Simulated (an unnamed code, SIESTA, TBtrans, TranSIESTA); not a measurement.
# Green-function transport: 2 layers of CaO(001) between Li(100) leads (relaxed at zero bias, lead layers held), part 2 of 5

A study of how the conductance of 2 layers of CaO(001) between Li(100) leads (relaxed at zero bias, lead layers held) changes with the level of theory. The current runs along the third cell vector; the first and last atoms are layers of the leads.

SIESTA 5.4.2, the unnamed code, TranSIESTA 5.4.2 and TBtrans 5.4.2; PBE, numerical atomic orbitals (DZP), PseudoDojo norm-conserving files converted to PSML; other levels are named step by step (the session's first sound run).

So far. Step 2 (Relaxing the channel): The path lists 5 of the run's 6 geometries; the energy of the last one is missing from the table. From the first geometry to the last the energy changes by -0.0333 eV.

**3. The same cell by plane waves**

This step: PBE, plane waves with PAW; transmission by layers (unnamed code).

Plane waves have no basis tied to the atoms, so this run checks the orbital bases from outside. It uses PAW potentials and a periodic cell whose end atoms stand for the leads. Level: PBE, plane waves with PAW; transmission by layers.

File input.yaml:

```yaml
crystal:
  lattice:
    - [3.44, 0.0, 0.0]
    - [0.0, 3.44, 0.0]
    - [0.0, 0.0, 25.34]
  atoms:
    - { symbol: Li, position: [0.0, 0.0, 0.0339384373] }
    - { symbol: Li, position: [0.5, 0.5, 0.1018153118] }
    - { symbol: Li, position: [0.0, 0.0, 0.1696921863] }
    - { symbol: Li, position: [0.5, 0.5, 0.2375690608] }
    - { symbol: Li, position: [-3.0e-10, 1.2e-09, 0.3034497126] }
    - { symbol: Li, position: [0.5000000002, 0.5000000005, 0.3742332455] }
    - { symbol: O, position: [0.4999999999, 0.5, 0.4516750108] }
    - { symbol: Ca, position: [8.0e-10, 0.0, 0.4505384944] }
    - { symbol: O, position: [-2.0e-10, 9.0e-10, 0.5483250447] }
    - { symbol: Ca, position: [0.5000000014, 0.5, 0.5494614492] }
    - { symbol: Li, position: [-2.0e-10, 0.0, 0.6257667977] }
    - { symbol: Li, position: [0.5, 0.5000000003, 0.6965502758] }
    - { symbol: Li, position: [0.0, 0.0, 0.7624309394] }
    - { symbol: Li, position: [0.5, 0.5, 0.8303078139] }
    - { symbol: Li, position: [0.0, 0.0, 0.8981846884] }
    - { symbol: Li, position: [0.5, 0.5, 0.9660615629] }
kpoints:
  mp_grid: { grid: [8, 8, 1] }
hamiltonian:
  xc: pbe
scf:
  occupations: { method: fermi_dirac, width: 0.05 }
output:
  transmission: { leads: [[0, 2]], e_range: [-1.0, 1.0], de: 0.04, kmesh: [14, 14] }
  write_potential: true
  write_density: true
  volumetric_format: npy
```

Started as:

```bash
> dft run input.yaml --threads 4 --pin off --max-ram 8192MiB --backend cpu --events-out ev --progress --plain --runs-dir out
```

Numbers of over 12 decimals in the logs are rounded to 6 here.

The program printed:

```text
Warning: the atoms were moved onto the symmetric positions of the space group found under crystal.symmetry.tolerance 1.0e-5 (fractional; no operation is sought that the atoms, as they stand in a round, miss by more than twice it, and no atom is moved by as much as it), and the run uses the moved positions. Before a round's move an operation carried an atom to 1.53e-6 Å from where it should land, the largest such dist [...]
Engine: dft, aarch64-unknown-linux-gnu
Pseudopotentials: kind: paw
Pseudopotential: Li, paw, valence charge 3, recommended cutoff 420 eV (normal), Li.paw
Pseudopotential: O, paw, valence charge 6, recommended cutoff 420 eV (normal), O.paw
Pseudopotential: Ca, paw, valence charge 10, recommended cutoff 420 eV (normal), Ca.paw
Functional definition: PBE
  parameter kappa = 0.804
  parameter beta = 0.066725
  exchange = pbe_x(kappa = kappa, mu = beta*pi^2/3)
  correlation = pbe_c(beta = beta)
Crystal: 16 atoms, lattice volume = 299.863 Å³
Basis set: ecut = 420 eV, 5833 PW (Γ)
Bands: 50, of which v1, the nominal top of the filled ones, is band 34 counted from 1 (33 counted from 0)
Symmetry: 16 space group operations
Space group: P4/nmm (ITA 129), of the structure as read, at distance tolerance 6.7e-5 Å
k-points: 15 of 64
Non-local potential: Li, projectors of the file, l = 0: 3, l = 1: 2, l = 2: 1
Non-local potential: O, projectors of the file, l = 0: 2, l = 1: 2, l = 2: 1
Non-local potential: Ca, projectors of the file, l = 0: 3, l = 1: 2, l = 2: 2
PAW form: soft (Blöchl's): semilocal exchange-correlation on the pseudo side does not see the compensation charge
PAW one-centre angular grid: Li, 110 points (default); XC on 64 Gauss nodes
PAW one-centre angular grid: O, 110 points (default); XC on 64 Gauss nodes
PAW one-centre angular grid: Ca, 110 points (default); XC on 64 Gauss nodes
Initial density: superposition of atomic densities (neutral atoms: chi_scale 0, normalization atom), corrected by the library's trained network
Initial wavefunctions: pseudopotential atomic-orbital guess
Functional: x = pbe(κ = 0.804, μ = 0.219515), c = pbe(β = 0.066725)
SCF iter   1: F=—  HF=-7231.366207 eV  |F-HF|=—  |Δ(HF+E_count)|=         —  Δρ=1.25e-3  dr2=5.69e-2  ethr=1.77e-3  ⟨swp⟩=9.1  Hψ=3976  notcnv=0  defer=40
preconditioner: auto → Kerker (q_TF=auto, 2.131 Å⁻¹)  [metal: Δε(μ)=0.095 eV  Ē_g=5.395 eV  σ=0.050 eV  W_gap=0.44  n_scr=52 (ndim 8)  ℏωp=10.5 eV  f_vac=0.000  D(μ)=3.76/eV (n_scr^D=12)]
SCF iter   2: F=—  HF=-7231.366385 eV  |F-HF|=—  |Δ(HF+E_count)|=   1.78e-4  Δρ=8.73e-4  dr2=2.44e-2  ethr=8.37e-5  ⟨swp⟩=1.1  Hψ=873  notcnv=0  defer=61
SCF iter   3: F=—  HF=-7231.366685 eV  |F-HF|=—  |Δ(HF+E_count)|=   3.00e-4  Δρ=1.35e-3  dr2=9.41e-3  ethr=3.60e-5  ⟨swp⟩=2.0  Hψ=766  notcnv=0  defer=61
SCF iter   4: F=—  HF=-7231.365594 eV  |F-HF|=—  |Δ(HF+E_count)|=   1.09e-3  Δρ=4.07e-4  dr2=2.59e-3  ethr=1.38e-5  ⟨swp⟩=2.0  Hψ=751  notcnv=0  defer=61
SCF iter   5: F=—  HF=-7231.365335 eV  |F-HF|=—  |Δ(HF+E_count)|=   2.59e-4  Δρ=1.10e-4  dr2=1.23e-3  ethr=3.80e-6  ⟨swp⟩=1.5  Hψ=680  notcnv=0  defer=61
SCF iter   6: F=—  HF=-7231.365197 eV  |F-HF|=—  |Δ(HF+E_count)|=   1.38e-4  Δρ=1.07e-4  dr2=3.59e-4  ethr=1.81e-6  ⟨swp⟩=1.4  Hψ=665  notcnv=0  defer=61
SCF iter   7: F=—  HF=-7231.365166 eV  |F-HF|=—  |Δ(HF+E_count)|=   3.02e-5  Δρ=1.05e-4  dr2=7.93e-5  ethr=5.28e-7  ⟨swp⟩=1.7  Hψ=676  notcnv=0  defer=61
SCF iter   8: F=—  HF=-7231.365195 eV  |F-HF|=—  |Δ(HF+E_count)|=   2.83e-5  Δρ=4.39e-5  dr2=1.50e-5  ethr=1.17e-7  ⟨swp⟩=1.9  Hψ=772  notcnv=0  defer=64
SCF iter   9: F=—  HF=-7231.365193 eV  |F-HF|=—  |Δ(HF+E_count)|=   1.58e-6  Δρ=1.64e-5  dr2=2.55e-6  ethr=2.21e-8  ⟨swp⟩=2.0  Hψ=736  notcnv=0  defer=64
SCF iter  10: F=-7231.365193 eV  HF=-7231.365193 eV  |F-HF|=1.88e-8  |Δ(HF+E_count)|=   3.34e-7  Δρ=2.02e-6  dr2=2.29e-8  ethr=1.47e-10  ⟨swp⟩=10.8  Hψ=3132  notcnv=0
SCF 1 converged in 10 iterations: F = -7231.365193 eV  dr2 = 2.29e-8
  greatest PAW one-centre occupation: 1.000 electrons in one spin orbital (limit 2), on the Li atom at site 10 (counted from 0), in its partial waves of l = 0
transmission: 123 of 1224 steps passed
transmission: 251 of 1224 steps passed
[...]
transmission: 1224 of 1224 steps passed
SCF converged after 10 iterations
Free energy (F): -7231.365193 eV
Harris-Foulkes:  -7231.365193 eV  (|F-HF|=1.88e-8)
Internal energy: -7231.331117 eV  (E = F + TS)
E sigma→0 (E₀):  -7231.348155 eV
Entropy (-TS):   -0.034076 eV (-2.130 meV/atom)
Fermi energy:    2.862380 eV
--- Per-component energies (eV) ---
  E_band       = -1487.846140
  E_kinetic    = 1163.853129
  E_local      = -15769.752294  (includes V_loc(G=0)·N_el)
  E_nonlocal   = -176.086626
  E_hartree    = 7168.268698
  E_xc         = -546.583768
  E_vxc        = -691.080676  (∫ρ·V_xc dr)
  E_paw        = -2284.357964  (= ΣΔE_a)
  E_vpaw       = -351.316648  (= ΣTr[D̂ρ^β])
  E_aug_tail   = 0.004897  (compensation charges beyond the density's cutoff)
  E_ewald      = 3213.322812
  E_smearing   = -0.034076  (= −TS)
  E_closure    = -0.000000  (closes the sum)
  Σ components = -7231.365193   (vs F -7231.365193, Δ=0.00e0)
--- Band table (eV; the first three rows and the last of 15) ---
  k-point 0: bands = [... 30 lower, -0.2216, 0.2818, 0.6519, 1.4361, 2.0039, 3.1268, 3.8059, 3.9681, ... 12 higher]
  k-point 1: bands = [... 30 lower, -0.0554, 0.4163, 0.8171, 1.5636, 2.1569, 3.2329, 3.9527, 4.3360, ... 12 higher]
  k-point 2: bands = [... 30 lower, 0.3820, 0.8244, 1.2501, 1.9320, 2.5384, 3.4643, 4.1229, 4.7021, ... 12 higher]
  k-point 14: bands = [... 30 lower, 3.3331, 3.3331, 3.3595, 3.3595, 4.1102, 4.1102, 4.1233, 4.1233, ... 12 higher]
--- Transmission ---
  basis      : 101 plane waves across, 34 finite elements along
  points     : 36, standing for a mesh of 14 x 14
  energies   : 51 from -1.000000 to 1.000000 eV about the Fermi level, 0.040000 eV apart; the leads are filled to 0.000000 eV, and channels, transmission and decay are at 0.000000 eV
  crystal 0  : Li2, at the sites [0, 2], period 3.4400 Å, over 13.76 Å; its Hamiltonian steps by up to 38.1 meV: too much for a lead, lay more layers or, if its atoms are ordered, name the step of that order
    offset         : up to 0.0000 Å between an atom of the period and one for which it stands
    channels       : 1.229592e0 a spin
    conductance    : none, the energies end too early or step too widely for 300 K: set another output.transmission.e_range or a lower de, or, where they end at an eighth of basis.ecutwfc, a higher one
    slowest decay  : 0.1678 /Å at (0.5000, 0.4286)
  junction   : crystal 0 to crystal 0, 0.70 to 22.60 Å
    transmission   : 7.551074e-2 a spin
    conductance    : none, the energies end too early or step too widely for 300 K: set another output.transmission.e_range or a lower de, or, where they end at an eighth of basis.ecutwfc, a higher one
```

Run time: 68 s. Hardware: 4 threads of Arm Neoverse V2, shared host; peak memory 0.74 GiB.

Numbers from this step:

```
free energy                     : -7231.3652 eV
transmission at the Fermi level : 0.07551
```

One spin. Table of transmission by energy, zero at the Fermi level:

```
energy (eV)  transmission
     -1.000        0.0357
     -0.960        0.0365
     -0.880        0.0377
     -0.840        0.0382
     -0.800        0.0388
     -0.720        0.0403
     -0.680        0.0415
     -0.640        0.0425
     -0.560        0.0443
     -0.520        0.0452
     -0.440        0.0478
     -0.400        0.0491
     -0.360        0.0504
     -0.280        0.0539
     -0.240        0.0562
     -0.200        0.0583
     -0.120        0.0658
     -0.080        0.0687
     -0.040        0.0721
      0.000        0.0755
      0.040        0.0788
      0.080        0.0820
      0.120         0.103
      0.200         0.120
      0.240         0.136
      0.280         0.141
      0.360         0.194
      0.400         0.204
      0.440         0.208
      0.520         0.220
      0.560         0.225
      0.640         0.233
      0.680         0.237
      0.720         0.240
      0.800         0.275
      0.840         0.318
      0.880         0.317
      0.960         0.312
      1.000         0.313
```

One spin. The open channels of the lead by energy, zero at the Fermi level:

```
energy (eV)  open channels of the lead
     -1.000                      0.862
     -0.920                      0.903
     -0.800                      0.903
     -0.720                      0.985
     -0.600                      0.985
     -0.520                      0.985
     -0.440                       1.03
     -0.320                       1.09
     -0.240                       1.15
     -0.160                       1.19
     -0.040                       1.23
      0.000                       1.23
      0.040                       1.23
      0.160                       1.27
      0.240                       1.30
      0.320                       1.26
      0.440                       1.28
      0.520                       1.22
      0.600                       1.26
      0.720                       1.18
      0.800                       1.24
      0.920                       1.12
      1.000                       1.04
```

The transmission at the Fermi level is 0.0755.

**4. One principal layer of the lead**

This step: PBE, numerical atomic orbitals (DZP), PseudoDojo norm-conserving files converted to PSML; periodic bulk run (SIESTA 5.4.2).

System of this step: principal layer of the lead. The cell holds 4 atoms: 4 Li. Its edges and angles: a = 3.440 Å, b = 3.440 Å, c = 6.880 Å, α = 90.0°, β = 90.0°, γ = 90.0°. The structure's axis is c.

First the electrode alone: a periodic run of one principal layer, saved for the self-energies. Its Fermi level is the reference for all that follows.

File ELEC.fdf:

```
SystemLabel ELEC
NumberOfAtoms 4
NumberOfSpecies 3
%block ChemicalSpeciesLabel
  1 3 Li
  2 8 O
  3 20 Ca
%endblock ChemicalSpeciesLabel
LatticeConstant 1.0 Ang
%block LatticeVectors
  3.440000 0.000000 0.000000
  0.000000 3.440000 0.000000
  0.000000 0.000000 6.880000
%endblock LatticeVectors
AtomicCoordinatesFormat Ang
%block AtomicCoordinatesAndAtomicSpecies
  0.000000 0.000000 0.860000 1
  1.720000 1.720000 2.580000 1
  0.000000 0.000000 4.300000 1
  1.720000 1.720000 6.020000 1
%endblock AtomicCoordinatesAndAtomicSpecies
XC.Functional GGA
XC.Authors PBE
PAO.BasisSize DZP
PAO.EnergyShift 0.01 Ry
PAO.SplitNorm 0.15
Mesh.Cutoff 300 Ry
ElectronicTemperature 300 K
Spin non-polarized
MaxSCFIterations 200
SCF.MustConverge true
SCF.DM.Tolerance 0.0001
SCF.H.Tolerance 0.001 eV
SCF.Mixer.Method Pulay
SCF.Mixer.Weight 0.05
SCF.Mixer.History 10
WriteMullikenPop 1
PAO.Polarization.NonPerturbative true
%block kgrid.MonkhorstPack
  8 0 0 0.0
  0 8 0 0.0
  0 0 14 0.0
%endblock kgrid.MonkhorstPack
Diag.ParallelOverK true
TS.HS.Save true
TS.DE.Save true
```

Started as:

```bash
> OMP_NUM_THREADS=1 mpirun -n 4 siesta ELEC.fdf > dzp.lead.out
```

The program printed:

```text
[set-up: chosen lines alone; mixer, timer, moment and ruler lines and repeats of a warning are left out throughout]
                           *  WELCOME TO SIESTA  *
reinit: Reading from file ELEC.fdf
reinit: System Label: ELEC
Semicore shell(s) with  2 electrons included in the valence for Li
Semicore shell(s) with  8 electrons included in the valence for Ca
%block PAO.Basis                 # Define Basis set
# WARNING: This information might be incomplete!
Li                    3                    # Species label, number of l-shells
 n=1   0   1                         # n, l, Nzeta
   2.447
   1.000
 n=2   0   2                         # n, l, Nzeta
   8.986      6.783
   1.000      1.000
 n=2   1   1                         # n, l, Nzeta
   8.986
   1.000
O                     3                    # Species label, number of l-shells
 n=2   0   2                         # n, l, Nzeta
   3.532      2.299
   1.000      1.000
 n=2   1   2                         # n, l, Nzeta
   4.300      2.782
   1.000      1.000
 n=3   2   1                         # n, l, Nzeta
   4.300
   1.000
Ca                    4                    # Species label, number of l-shells
 n=3   0   1                         # n, l, Nzeta
   3.189
   1.000
 n=4   0   2                         # n, l, Nzeta
   8.412      6.393
   1.000      1.000
 n=3   1   1                         # n, l, Nzeta
   3.626
   1.000
 n=4   1   1                         # n, l, Nzeta
   8.412
   1.000
%endblock PAO.Basis
siesta: System type = bulk
initatomlists: Number of atoms, orbitals, and projectors:      4    24    32
redata: Spin configuration                          = none
redata: Mesh Cutoff                                 =   300.0000 Ry
redata: Max. number of SCF Iter                     =      200
Total number of electrons:    12.000000
siesta: k-grid: Number of k-points = 488
Attempting to read DM from file... Failed...
InitMesh: MESH = 36 x 36 x 72 = 93312
InitMesh: Mesh cutoff (required, used) =   300.000   302.684 Ry
[...]
iscf     Eharris(eV)        E_KS(eV)     FreeEng(eV)     dDmax    Ef(eV) dHmax(eV)
   scf:    1     -775.503993     -783.424297     -783.428122  0.734525 -6.026733  0.392562
   scf:    2     -783.424451     -783.424374     -783.428200  0.000375 -6.027466  0.371778
   scf:    3     -783.425646     -783.425030     -783.428878  0.006798 -6.040591  0.000375
   scf:    4     -783.425029     -783.425029     -783.428878  0.000157 -6.040906  0.001675
   scf:    5     -783.425030     -783.425030     -783.428878  0.000037 -6.040877  0.000241
SCF Convergence by DM+H criterion
max |DM_out - DM_in|         :     0.0000366292
max |H_out - H_in|      (eV) :     0.0002409510
SCF cycle converged after 5 iterations
[...]
siesta: E_KS(eV) =             -783.4250
[...]
Max    0.000000    constrained
[...]
siesta: Final energy (eV):
siesta:  Band Struct. =    -450.818310
siesta:       Kinetic =     568.388601
siesta:       Hartree =     195.345214
siesta:         Edftu =       0.000000
siesta:       Eso     =       0.000000
siesta:    Ext. field =       0.000000
siesta:         Exch. =    -171.618235
siesta:         Corr. =     -10.050564
siesta:     Bulk bias =       0.000000
siesta:   Exch.-corr. =    -181.668799
siesta:  Ion-electron =   -1176.336244
siesta:       Ion-ion =    -189.153801
siesta:       Ekinion =       0.000000
siesta: D3 dispersion =       0.000000
siesta:         Total =    -783.425030
siesta:         Fermi =      -6.040877
[...]
WARNING: BASIS_ENTHALPY and BASIS_HARRIS_ENTHALPY files are deprecated. They will be removed in future releases.
[...]
Mulliken Atomic Populations:
Atom #   charge [q] valence [e]  Species
     1     0.000000    3.000000  Li
     2    -0.000000    3.000000  Li
     3     0.000000    3.000000  Li
     4    -0.000000    3.000000  Li
--------------------
 Total    -0.000000
[...]
Job completed
Job completed
```

This step gave:

```
free energy                                    : -783.4289 eV
Fermi energy                                   : -6.041 eV
orbitals                                       : 24
largest coupling past the next principal layer : 0.002195 eV
```

SIESTA lists orbital radii in bohr. The longest on the lead's atoms, 8.99 bohr, is 4.76 Å, so two such orbitals overlap up to 9.51 Å; the nearest atoms of layers two apart are 8.94 Å apart. The projectors of the pseudopotentials let the Hamiltonian reach a little farther than the overlap.

A principal layer may touch only the next one. The stored Hamiltonian's elements past the next layer are 0.0022 eV at most, small enough to leave out.

[end of part 2 of 5]

[Logs are printed without paths, hosts, clocks, repeated set-up lines and the standing remarks that a program may print on its own settings, such as how far it seeks lower states.]

[Hosts, paths, dates, database ids (printed as entryN), source tags and the programs' standing remarks are cut or masked in the printed files.]

[The hand estimate by Mott's formula is printed only where it lies within 25 % of the full integral.]
